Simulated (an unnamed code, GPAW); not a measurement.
# butane-1,4-diamine between two Ir chains: relaxation, then transmission at several levels

How well does butane-1,4-diamine between two Ir chains conduct once its atoms have relaxed, and how much do cheaper levels lose?

Method: unnamed-code plane waves; relaxation of the junction with the lead ends held; PAW set soft_1, in the first sound run; inputs show where later runs differ, in GPAW 26.7.0 and the unnamed code.

**1. Starting point**

The cell holds 34 atoms: 16 Ir, 2 N, 12 H and 4 C. Its edges and angles: a = 9.257 Å, b = 9.000 Å, c = 44.365 Å, α = 90.0°, β = 90.0°, γ = 90.0°. Regions: left lead, 8 atoms (8 Ir); channel, 18 atoms (2 N, 12 H and 4 C); right lead, 8 atoms (8 Ir). Vacuum lies along a and b. The structure is stacked along c, and the current runs across the ab planes.

**2. Relaxation**

Transmission follows bond lengths closely, so the atoms between the held lead ends are relaxed first, from a slightly shaken start that lets symmetry break.

Contents of input.yaml:

```yaml
crystal:
  lattice:
    - [9.2571425044, 0.0, 0.0]
    - [0.0, 9.0, 0.0]
    - [0.0, 0.0, 44.3654945588]
  atoms:
    - { symbol: Ir, position: [0.5, 0.5, 0.0259210454] }
    - { symbol: Ir, position: [0.5, 0.5, 0.0777631363] }
    - { symbol: Ir, position: [0.5, 0.5, 0.1296052272] }
    - { symbol: Ir, position: [0.5, 0.5, 0.181447318] }
    - { symbol: Ir, position: [0.5, 0.5, 0.2332894089] }
    - { symbol: Ir, position: [0.5, 0.5, 0.2851314997] }
    - { symbol: Ir, position: [0.4998706145, 0.4958075443, 0.3387141481] }
    - { symbol: Ir, position: [0.5015613824, 0.5021451554, 0.3886750812] }
    - { symbol: "N", position: [0.4170529903, 0.5011235415, 0.4320180514] }
    - { symbol: H, position: [0.3491056296, 0.5924671216, 0.4340150545] }
    - { symbol: H, position: [0.3506972868, 0.4071864685, 0.4330890901] }
    - { symbol: H, position: [0.5873717834, 0.5989613029, 0.4541252981] }
    - { symbol: H, position: [0.5934617136, 0.3990057344, 0.4548535746] }
    - { symbol: C, position: [0.5213563565, 0.4981057967, 0.4572003418] }
    - { symbol: C, position: [0.4457757982, 0.5026369854, 0.4878073153] }
    - { symbol: H, position: [0.3770594438, 0.5964645875, 0.4890782044] }
    - { symbol: H, position: [0.3787114091, 0.3998396659, 0.4893217039] }
    - { symbol: H, position: [0.6239091486, 0.4003112261, 0.5106674902] }
    - { symbol: H, position: [0.6210396322, 0.5972055568, 0.5113036403] }
    - { symbol: C, position: [0.5483057658, 0.4986695111, 0.51307067] }
    - { symbol: C, position: [0.4774421163, 0.5024604732, 0.5429577638] }
    - { symbol: H, position: [0.4116281688, 0.4046028714, 0.5458904468] }
    - { symbol: H, position: [0.4069272577, 0.603826057, 0.5454580041] }
    - { symbol: H, position: [0.6504999307, 0.4062903362, 0.5658279461] }
    - { symbol: H, position: [0.6500969135, 0.5857500968, 0.566599103] }
    - { symbol: "N", position: [0.5886737044, 0.4952365213, 0.5679022017] }
    - { symbol: Ir, position: [0.5026343147, 0.4987429573, 0.6117158012] }
    - { symbol: Ir, position: [0.5004520533, 0.4943402626, 0.6612679654] }
    - { symbol: Ir, position: [0.5, 0.5, 0.7148685003] }
    - { symbol: Ir, position: [0.5, 0.5, 0.7667105911] }
    - { symbol: Ir, position: [0.5, 0.5, 0.818552682] }
    - { symbol: Ir, position: [0.5, 0.5, 0.8703947728] }
    - { symbol: Ir, position: [0.5, 0.5, 0.9222368637] }
    - { symbol: Ir, position: [0.5, 0.5, 0.9740789546] }
kpoints:
  mp_grid: { grid: [1, 1, 2] }
hamiltonian:
  xc: pbe
  pseudopotentials: { kind: paw, paw: { folder: soft_1 } }
scf:
  occupations: { method: fermi_dirac, width: 0.1 }
relax:
  f_tol: 0.03
  max_steps: 80
  constraints: [{ sites: [0, 1, 2, 3, 4, 5, 28, 29, 30, 31, 32, 33] }]
```

Command:

```
$ dft run input.yaml --threads 4 --pin off --max-ram 8192MiB --backend cpu --events-out ev --progress --plain --runs-dir out
```

Numbers of over 12 decimals in the logs are rounded to 6 here.

The log of the run:

```text
Engine: dft, aarch64-unknown-linux-gnu
Pseudopotentials: kind: paw
Pseudopotential: Ir, paw, valence charge 17, recommended cutoff 420 eV (normal), soft_1/Ir.paw
Pseudopotential: N, paw, valence charge 5, recommended cutoff 420 eV (normal), soft_1/N.paw
Pseudopotential: H, paw, valence charge 1, recommended cutoff 420 eV (normal), soft_1/H.paw
Pseudopotential: C, paw, valence charge 4, recommended cutoff 420 eV (normal), soft_1/C.paw
Functional definition: PBE
  parameter kappa = 0.804
  parameter beta = 0.066725
  exchange = pbe_x(kappa = kappa, mu = beta*pi^2/3)
  correlation = pbe_c(beta = beta)
Crystal: 34 atoms, lattice volume = 3696.279 Å³
Basis set: ecut = 420 eV, 72273 PW (Γ), exchange–correlation on 128×128×600 points (8 copies of the dense FFT grid, shifted against one another)
Bands: 189, of which v1, the nominal top of the filled ones, is band 155 counted from 1 (154 counted from 0)
Symmetry: 1 space group operations
Space group: P1 (ITA 1), of the structure as read, at distance tolerance 1.5e-4 Å
k-points: 2
Non-local potential: Ir, projectors of the file, l = 0: 3, l = 1: 2, l = 2: 2, l = 3: 1
Non-local potential: N, projectors of the file, l = 0: 2, l = 1: 2, l = 2: 1
Non-local potential: H, projectors of the file, l = 0: 2, l = 1: 1
Non-local potential: C, projectors of the file, l = 0: 2, l = 1: 2, l = 2: 1
PAW form: soft (Blöchl's): semilocal exchange-correlation on the pseudo side does not see the compensation charge
PAW one-centre angular grid: Ir, 590 points (default); XC on 64 Gauss nodes
PAW one-centre angular grid: N, 110 points (default); XC on 64 Gauss nodes
PAW one-centre angular grid: H, 110 points (default); XC on 64 Gauss nodes
PAW one-centre angular grid: C, 110 points (default); XC on 64 Gauss nodes
Initial density: superposition of atomic densities (neutral atoms: chi_scale 0, normalization atom)
Initial wavefunctions: pseudopotential atomic-orbital guess
Functional: x = pbe(κ = 0.804, μ = 0.219515), c = pbe(β = 0.066725)
SCF iter   1: F=—  HF=-192905.856975 eV  |F-HF|=—  |Δ(HF+E_count)|=         —  Δρ=3.28e-2  dr2=5.02e1  ethr=3.10e-3  ⟨swp⟩=6.0  Hψ=1463  notcnv=0  defer=14
preconditioner: auto → LDOS  [metal: Δε(μ)=0.143 eV  Ē_g=5.667 eV  σ=0.100 eV  W_gap=0.32  n_scr=372 (ndim 8)  ℏωp=8.1 eV  f_vac=0.740  D(μ)=40.45/eV (n_scr^D=162)  β→1.0]
SCF iter   2: F=—  HF=-192902.190655 eV  |F-HF|=—  |Δ(HF+E_count)|=    3.67e0  Δρ=2.80e-2  dr2=4.17e1  ethr=3.10e-3  ⟨swp⟩=7.0  Hψ=1582  notcnv=0  defer=14
SCF iter   3: F=—  HF=-192893.058228 eV  |F-HF|=—  |Δ(HF+E_count)|=    9.13e0  Δρ=4.59e-3  dr2=2.03e0  ethr=3.10e-3  ⟨swp⟩=8.0  Hψ=1647  notcnv=0  defer=2
SCF iter   4: F=—  HF=-192892.778775 eV  |F-HF|=—  |Δ(HF+E_count)|=   2.79e-1  Δρ=1.96e-3  dr2=1.99e-1  ethr=6.56e-4  ⟨swp⟩=3.5  Hψ=681  notcnv=0  defer=12
SCF iter   5: F=—  HF=-192892.751603 eV  |F-HF|=—  |Δ(HF+E_count)|=   2.72e-2  Δρ=8.72e-4  dr2=6.35e-2  ethr=6.41e-5  ⟨swp⟩=2.5  Hψ=677  notcnv=0  defer=12
SCF iter   6: F=—  HF=-192892.749362 eV  |F-HF|=—  |Δ(HF+E_count)|=   2.24e-3  Δρ=3.99e-4  dr2=1.31e-2  ethr=2.05e-5  ⟨swp⟩=2.5  Hψ=503  notcnv=0  defer=12
SCF iter   7: F=—  HF=-192892.749949 eV  |F-HF|=—  |Δ(HF+E_count)|=   5.87e-4  Δρ=2.06e-4  dr2=2.76e-3  ethr=4.22e-6  ⟨swp⟩=3.5  Hψ=630  notcnv=0  defer=5
SCF iter   8: F=—  HF=-192892.749785 eV  |F-HF|=—  |Δ(HF+E_count)|=   1.64e-4  Δρ=8.11e-5  dr2=7.09e-4  ethr=8.90e-7  ⟨swp⟩=2.0  Hψ=412  notcnv=0  defer=5
SCF iter   9: F=—  HF=-192892.749796 eV  |F-HF|=—  |Δ(HF+E_count)|=   1.08e-5  Δρ=5.44e-5  dr2=2.53e-4  ethr=2.29e-7  ⟨swp⟩=1.0  Hψ=373  notcnv=0  defer=5
SCF iter  10: F=—  HF=-192892.749780 eV  |F-HF|=—  |Δ(HF+E_count)|=   1.60e-5  Δρ=2.30e-5  dr2=5.63e-5  ethr=8.15e-8  ⟨swp⟩=2.0  Hψ=410  notcnv=0  defer=5
SCF iter  11: F=-192892.749775 eV  HF=-192892.749783 eV  |F-HF|=8.34e-6  |Δ(HF+E_count)|=   3.23e-6  Δρ=1.23e-5  dr2=1.29e-5  ethr=7.26e-9  ⟨swp⟩=4.0  Hψ=1037  notcnv=0
SCF 1 converged in 11 iterations: F = -192892.749775 eV  dr2 = 1.29e-5
  greatest PAW one-centre occupation: 1.000 electrons in one spin orbital (limit 2), on the Ir atom at site 6 (counted from 0), in its partial waves of l = 0
relax step   1: F+E_penalty+E_count = -192892.74977512 eV  Δ(F+E_penalty+E_count) = +0.000e0 eV  max|allowed force component| = 2.920e0 eV/Å  Δτ_max = 0.0000 Å  (11 SCF iters, dr2 threshold 2.25e-5 eV, accepted)
Initial density: handed on by an earlier stage of this run
Initial wavefunctions: those handed on with the density
iter 1 solved again at ethr=4.14e-4 eV; its pass at ethr=3.10e-3 eV (dr2=1.28e0 eV) is discarded
SCF iter   1: F=—  HF=-192893.704258 eV  |F-HF|=—  |Δ(HF+E_count)|=         —  Δρ=7.68e-3  dr2=1.31e0  ethr=4.14e-4  ⟨swp⟩=1.0  Hψ=1697  notcnv=0  defer=5
preconditioner: auto → LDOS  [metal: Δε(μ)=0.043 eV  Ē_g=5.013 eV  σ=0.100 eV  W_gap=0.11  n_scr=372 (ndim 8)  ℏωp=8.1 eV  f_vac=0.763  D(μ)=54.68/eV (n_scr^D=298)  β→1.0]
SCF iter   2: F=—  HF=-192893.659671 eV  |F-HF|=—  |Δ(HF+E_count)|=   4.46e-2  Δρ=3.23e-3  dr2=6.61e-1  ethr=4.14e-4  ⟨swp⟩=2.0  Hψ=746  notcnv=0  defer=5
SCF iter   3: F=—  HF=-192893.538797 eV  |F-HF|=—  |Δ(HF+E_count)|=   1.21e-1  Δρ=1.27e-3  dr2=1.37e-1  ethr=2.13e-4  ⟨swp⟩=2.0  Hψ=777  notcnv=0  defer=5
SCF iter   4: F=—  HF=-192893.517646 eV  |F-HF|=—  |Δ(HF+E_count)|=   2.12e-2  Δρ=5.56e-4  dr2=2.91e-2  ethr=4.41e-5  ⟨swp⟩=2.0  Hψ=503  notcnv=0  defer=5
SCF iter   5: F=—  HF=-192893.517237 eV  |F-HF|=—  |Δ(HF+E_count)|=   4.08e-4  Δρ=3.52e-4  dr2=1.06e-2  ethr=9.39e-6  ⟨swp⟩=1.5  Hψ=374  notcnv=0  defer=5
SCF iter   6: F=—  HF=-192893.516548 eV  |F-HF|=—  |Δ(HF+E_count)|=   6.90e-4  Δρ=1.79e-4  dr2=2.38e-3  ethr=3.41e-6  ⟨swp⟩=2.0  Hψ=409  notcnv=0  defer=5
SCF iter   7: F=—  HF=-192893.516404 eV  |F-HF|=—  |Δ(HF+E_count)|=   1.44e-4  Δρ=7.61e-5  dr2=5.70e-4  ethr=7.68e-7  ⟨swp⟩=2.0  Hψ=429  notcnv=0  defer=5
SCF iter   8: F=-192893.516310 eV  HF=-192893.516388 eV  |F-HF|=7.82e-5  |Δ(HF+E_count)|=   1.60e-5  Δρ=2.70e-5  dr2=9.33e-5  ethr=3.23e-8  ⟨swp⟩=3.0  Hψ=1310  notcnv=0
SCF 2 converged in 8 iterations: F = -192893.516310 eV  dr2 = 9.33e-5
  greatest PAW one-centre occupation: 1.000 electrons in one spin orbital (limit 2), on the Ir atom at site 27 (counted from 0), in its partial waves of l = 0
relax step   2: F+E_penalty+E_count = -192893.51630981 eV  Δ(F+E_penalty+E_count) = -7.665e-1 eV  max|allowed force component| = 1.282e0 eV/Å  Δτ_max = 0.1887 Å  (8 SCF iters, dr2 threshold 1.00e-4 eV, accepted)
SCF iter   1: F=—  HF=-192893.961643 eV  |F-HF|=—  |Δ(HF+E_count)|=         —  Δρ=4.30e-3  dr2=3.78e-1  ethr=1.78e-3  ⟨swp⟩=4.0  Hψ=813  notcnv=0  defer=6
[...]
relax step  20: F+E_penalty+E_count = -192894.90324004 eV  Δ(F+E_penalty+E_count) = -2.456e-3 eV  max|allowed force component| = 1.076e-1 eV/Å  Δτ_max = 0.0960 Å  (11 SCF iters, accepted)
relax step  21: F+E_penalty+E_count = -192894.90532553 eV  Δ(F+E_penalty+E_count) = -2.085e-3 eV  max|allowed force component| = 6.818e-2 eV/Å  Δτ_max = 0.0397 Å  (7 SCF iters, dr2 threshold 1.16e-5 eV, accepted)
relax step  22: F+E_penalty+E_count = -192894.90754602 eV  Δ(F+E_penalty+E_count) = -2.220e-3 eV  max|allowed force component| = 3.499e-2 eV/Å  Δτ_max = 0.0738 Å  (8 SCF iters, dr2 threshold 1.87e-6 eV, accepted)
relax step  23: F+E_penalty+E_count = -192894.90821630 eV  Δ(F+E_penalty+E_count) = -6.703e-4 eV  max|allowed force component| = 4.352e-2 eV/Å  Δτ_max = 0.0712 Å  (10 SCF iters, accepted)
relax step  24: F+E_penalty+E_count = -192894.90852337 eV  Δ(F+E_penalty+E_count) = -3.071e-4 eV  max|allowed force component| = 3.319e-2 eV/Å  Δτ_max = 0.0357 Å  (10 SCF iters, accepted)
SCF iter   1: F=—  HF=-192894.909193 eV  |F-HF|=—  |Δ(HF+E_count)|=         —  Δρ=5.87e-4  dr2=6.77e-3  ethr=1.95e-5  ⟨swp⟩=3.0  Hψ=705  notcnv=0  defer=7
preconditioner: auto → LDOS  [metal: Δε(μ)=0.031 eV  Ē_g=4.917 eV  σ=0.100 eV  W_gap=0.08  n_scr=372 (ndim 8)  ℏωp=8.1 eV  f_vac=0.761  D(μ)=49.97/eV (n_scr^D=238)  β→1.0]
SCF iter   2: F=—  HF=-192894.908956 eV  |F-HF|=—  |Δ(HF+E_count)|=   2.37e-4  Δρ=2.04e-4  dr2=2.60e-3  ethr=2.18e-6  ⟨swp⟩=3.0  Hψ=736  notcnv=0  defer=7
SCF iter   3: F=—  HF=-192894.908300 eV  |F-HF|=—  |Δ(HF+E_count)|=   6.56e-4  Δρ=7.64e-5  dr2=3.31e-4  ethr=8.40e-7  ⟨swp⟩=3.0  Hψ=633  notcnv=0  defer=7
SCF iter   4: F=—  HF=-192894.908249 eV  |F-HF|=—  |Δ(HF+E_count)|=   5.06e-5  Δρ=2.65e-5  dr2=4.78e-5  ethr=1.07e-7  ⟨swp⟩=3.0  Hψ=529  notcnv=0  defer=7
SCF iter   5: F=—  HF=-192894.908660 eV  |F-HF|=—  |Δ(HF+E_count)|=   4.11e-4  Δρ=1.53e-5  dr2=1.89e-5  ethr=1.54e-8  ⟨swp⟩=2.0  Hψ=495  notcnv=0  defer=7
SCF iter   6: F=—  HF=-192894.908660 eV  |F-HF|=—  |Δ(HF+E_count)|=   3.50e-8  Δρ=8.11e-6  dr2=6.84e-6  ethr=6.09e-9  ⟨swp⟩=1.0  Hψ=371  notcnv=0  defer=7
SCF iter   7: F=—  HF=-192894.908660 eV  |F-HF|=—  |Δ(HF+E_count)|=   3.15e-8  Δρ=3.44e-6  dr2=8.03e-7  ethr=2.21e-9  ⟨swp⟩=1.0  Hψ=371  notcnv=0  defer=7
SCF iter   8: F=—  HF=-192894.908660 eV  |F-HF|=—  |Δ(HF+E_count)|=   1.48e-8  Δρ=1.29e-6  dr2=1.49e-7  ethr=2.59e-10  ⟨swp⟩=2.0  Hψ=548  notcnv=0  defer=7
SCF iter   9: F=-192894.908660 eV  HF=-192894.908660 eV  |F-HF|=1.71e-8  |Δ(HF+E_count)|=   1.50e-8  Δρ=5.19e-7  dr2=2.42e-8  ethr=3.23e-11  ⟨swp⟩=4.0  Hψ=1054  notcnv=0
SCF 25 converged in 9 iterations: F = -192894.908660 eV  dr2 = 2.42e-8
relax step  25: F+E_penalty+E_count = -192894.90866013 eV  Δ(F+E_penalty+E_count) = -1.368e-4 eV  max|allowed force component| = 2.643e-2 eV/Å  Δτ_max = 0.0162 Å  (9 SCF iters, accepted)
SCF converged after 9 iterations
Free energy (F): -192894.908660 eV
Harris-Foulkes:  -192894.908660 eV  (|F-HF|=1.71e-8)
Internal energy: -192893.316189 eV  (E = F + TS)
E sigma→0 (E₀):  -192894.112424 eV
Entropy (-TS):   -1.592471 eV (-46.837 meV/atom)
Fermi energy:    -2.869273 eV
--- Per-component energies (eV) ---
  E_band       = -9124.806557
  E_kinetic    = 9379.995183
  E_local      = -94461.146799  (includes V_loc(G=0)·N_el)
  E_nonlocal   = 3253.213031
  E_hartree    = 40915.926176
  E_xc         = -4029.275899
  E_vxc        = -4529.644479  (∫ρ·V_xc dr)
  E_paw        = -148923.309145  (= ΣΔE_a)
  E_vpaw       = -4599.066010  (= ΣTr[D̂ρ^β])
  E_aug_tail   = -0.005377  (compensation charges beyond the density's cutoff)
  E_ewald      = 971.286641
  E_smearing   = -1.592471  (= −TS)
  E_closure    = -0.000000  (closes the sum)
  Σ components = -192894.908660   (vs F -192894.908660, Δ=0.00e0)
--- Forces (eV/Å), atoms counted from 1 ---
  atom   1  Ir     0.03470538     0.02823576    -0.03938234
  atom   2  Ir    -0.04049918     0.02280332    -0.09519545
  atom   3  Ir     0.04551694    -0.02131195     0.01658293
  atom   4  Ir    -0.02801141     0.00586921     0.25170593
  atom   5  Ir    -0.17150494    -0.51411416    -0.20638995
  atom   6  Ir     0.21793464     0.49254796     0.47621094
  atom   7  Ir    -0.01168480    -0.02040251     0.00669578
  atom   8  Ir     0.00413378     0.01285325     0.00091962
  atom   9  N     -0.01370197    -0.00786464     0.01129909
  atom  10  H      0.01086422    -0.00757718    -0.00352731
  atom  11  H      0.00677087     0.01100495     0.00130973
  atom  12  H     -0.00296102    -0.00396172    -0.00044625
  atom  13  H     -0.00232318     0.00110586    -0.00001294
  atom  14  C     -0.00385407     0.00098996    -0.00527129
  atom  15  C      0.00210274    -0.00039424    -0.00214500
  atom  16  H      0.00087958    -0.00168631     0.00070243
  atom  17  H      0.00181548     0.00132767     0.00053134
  atom  18  H     -0.00198975     0.00159074    -0.00077325
  atom  19  H     -0.00087539    -0.00177508    -0.00071794
  atom  20  C     -0.00253790    -0.00062772     0.00293378
  atom  21  C      0.00168702     0.00015236     0.00372369
  atom  22  H      0.00315459     0.00239217    -0.00034785
  atom  23  H      0.00342891    -0.00451640     0.00023632
  atom  24  H     -0.00662759     0.01329774    -0.00314104
  atom  25  H     -0.01377272    -0.00898938     0.00331378
  atom  26  N      0.02118206    -0.01240426    -0.01188502
  atom  27  Ir    -0.01081808     0.02187204    -0.00147893
  atom  28  Ir     0.01486317    -0.02642668    -0.00137810
  atom  29  Ir    -0.20748295     0.49778046    -0.47737202
  atom  30  Ir     0.16061145    -0.51774973     0.20765898
  atom  31  Ir     0.02810757     0.00524217    -0.25233864
  atom  32  Ir    -0.04595468    -0.02017789    -0.01679984
  atom  33  Ir     0.04097771     0.02181152     0.09547876
  atom  34  Ir    -0.03411343     0.02910206     0.03930789
  max |Σ_I F_I| component: 2.31e-5 eV/Å
--- Relaxed structure (25 steps of the walk, 25 accepted, 0 SCFs on fresh bases) ---
  F+E_penalty+E_count = -192894.90866013 eV   max|allowed force component| = 2.643e-2 eV/Å
  atoms:
    - { symbol: Ir, position: [0.5, 0.5, 0.0259210454] }
    - { symbol: Ir, position: [0.5, 0.5, 0.0777631363] }
    - { symbol: Ir, position: [0.5, 0.5, 0.1296052272] }
    - { symbol: Ir, position: [0.5, 0.5, 0.181447318] }
    - { symbol: Ir, position: [0.5, 0.5, 0.2332894089] }
    - { symbol: Ir, position: [0.5, 0.5, 0.285131] }
    - { symbol: Ir, position: [0.451719, 0.360155, 0.327702] }
    - { symbol: Ir, position: [0.488844, 0.420105, 0.376615] }
    - { symbol: N, position: [0.437356, 0.391923, 0.427525] }
    - { symbol: H, position: [0.356151, 0.469239, 0.429118] }
    - { symbol: H, position: [0.386866, 0.290639, 0.426602] }
    - { symbol: H, position: [0.593772, 0.503772, 0.453619] }
    - { symbol: H, position: [0.609150, 0.308311, 0.453540] }
    - { symbol: C, position: [0.531468, 0.400186, 0.455186] }
    - { symbol: C, position: [0.449595, 0.394007, 0.485806] }
    - { symbol: H, position: [0.375927, 0.490105, 0.487075] }
    - { symbol: H, position: [0.380632, 0.294156, 0.486161] }
    - { symbol: H, position: [0.615278, 0.291512, 0.513849] }
    - { symbol: H, position: [0.624139, 0.487310, 0.512940] }
    - { symbol: C, position: [0.548449, 0.392888, 0.514205] }
    - { symbol: C, position: [0.466725, 0.400879, 0.544826] }
    - { symbol: H, position: [0.387082, 0.310788, 0.546465] }
    - { symbol: H, position: [0.406663, 0.505856, 0.546402] }
    - { symbol: H, position: [0.608849, 0.287943, 0.573407] }
    - { symbol: H, position: [0.643557, 0.465779, 0.570893] }
    - { symbol: N, position: [0.560632, 0.390403, 0.572484] }
    - { symbol: Ir, position: [0.509939, 0.419560, 0.623389] }
    - { symbol: Ir, position: [0.545495, 0.359027, 0.672317] }
    - { symbol: Ir, position: [0.5, 0.5, 0.7148685003] }
    - { symbol: Ir, position: [0.5, 0.5, 0.766711] }
    - { symbol: Ir, position: [0.5, 0.5, 0.818553] }
    - { symbol: Ir, position: [0.5, 0.5, 0.870395] }
    - { symbol: Ir, position: [0.5, 0.5, 0.922237] }
    - { symbol: Ir, position: [0.5, 0.5, 0.974079] }
```

Wall time 11 min (4 threads of Arm Neoverse V1, shared host); peak memory 6.1 GiB; 43 min of CPU time.

Step by step (22 of 25):

| step | energy less that of the first step (eV) | largest force component (eV/Å) |
| --- | --- | --- |
| 1 | 0.0000 | 2.9197 |
| 2 | -0.7665 | 1.2821 |
| 3 | -1.1557 | 0.8471 |
| 4 | -1.4259 | 0.6487 |
| 6 | -1.8914 | 0.3246 |
| 7 | -2.0244 | 0.2650 |
| 8 | -2.0893 | 0.0705 |
| 9 | -2.1011 | 0.0348 |
| 10 | -2.1038 | 0.0461 |
| 11 | -2.1056 | 0.0715 |
| 12 | -2.1094 | 0.0276 |
| 14 | -2.1159 | 0.1322 |
| 15 | -2.1193 | 0.2173 |
| 16 | -2.1230 | 0.2728 |
| 17 | -2.1352 | 0.1682 |
| 18 | -2.1465 | 0.0317 |
| 19 | -2.1510 | 0.1048 |
| 20 | -2.1535 | 0.1076 |
| 22 | -2.1578 | 0.0350 |
| 23 | -2.1584 | 0.0435 |
| 24 | -2.1587 | 0.0332 |
| 25 | -2.1589 | 0.0264 |

The atoms that moved most (Å):

| atom | dx | dy | dz | length |
| --- | --- | --- | --- | --- |
| Ir7 | -0.446 | -1.221 | -0.489 | 1.388 |
| Ir28 | 0.417 | -1.218 | 0.490 | 1.377 |
| H24 | -0.386 | -1.065 | 0.336 | 1.182 |
| H11 | 0.335 | -1.049 | -0.288 | 1.138 |
| H10 | 0.065 | -1.109 | -0.217 | 1.132 |
| H25 | -0.061 | -1.080 | 0.190 | 1.098 |
| N9 | 0.188 | -0.983 | -0.199 | 1.020 |
| N26 | -0.260 | -0.944 | 0.203 | 0.999 |

Numbers from this step:

```yaml
free_energy: -192894.9087 eV
smearing_term_ts: 1.592 eV
symmetry_operations: 1
```

The relaxation lowered the energy of the cell by 2.16 eV.

(Continued in part 2 of 4.)

[Logs are printed without paths, hosts, clocks, repeated set-up lines and the standing remarks that a program may print on its own settings, such as how far it seeks lower states.]

[Hosts, paths, dates, database ids (printed as entryN), source tags and the programs' standing remarks are cut or masked in the printed files.]
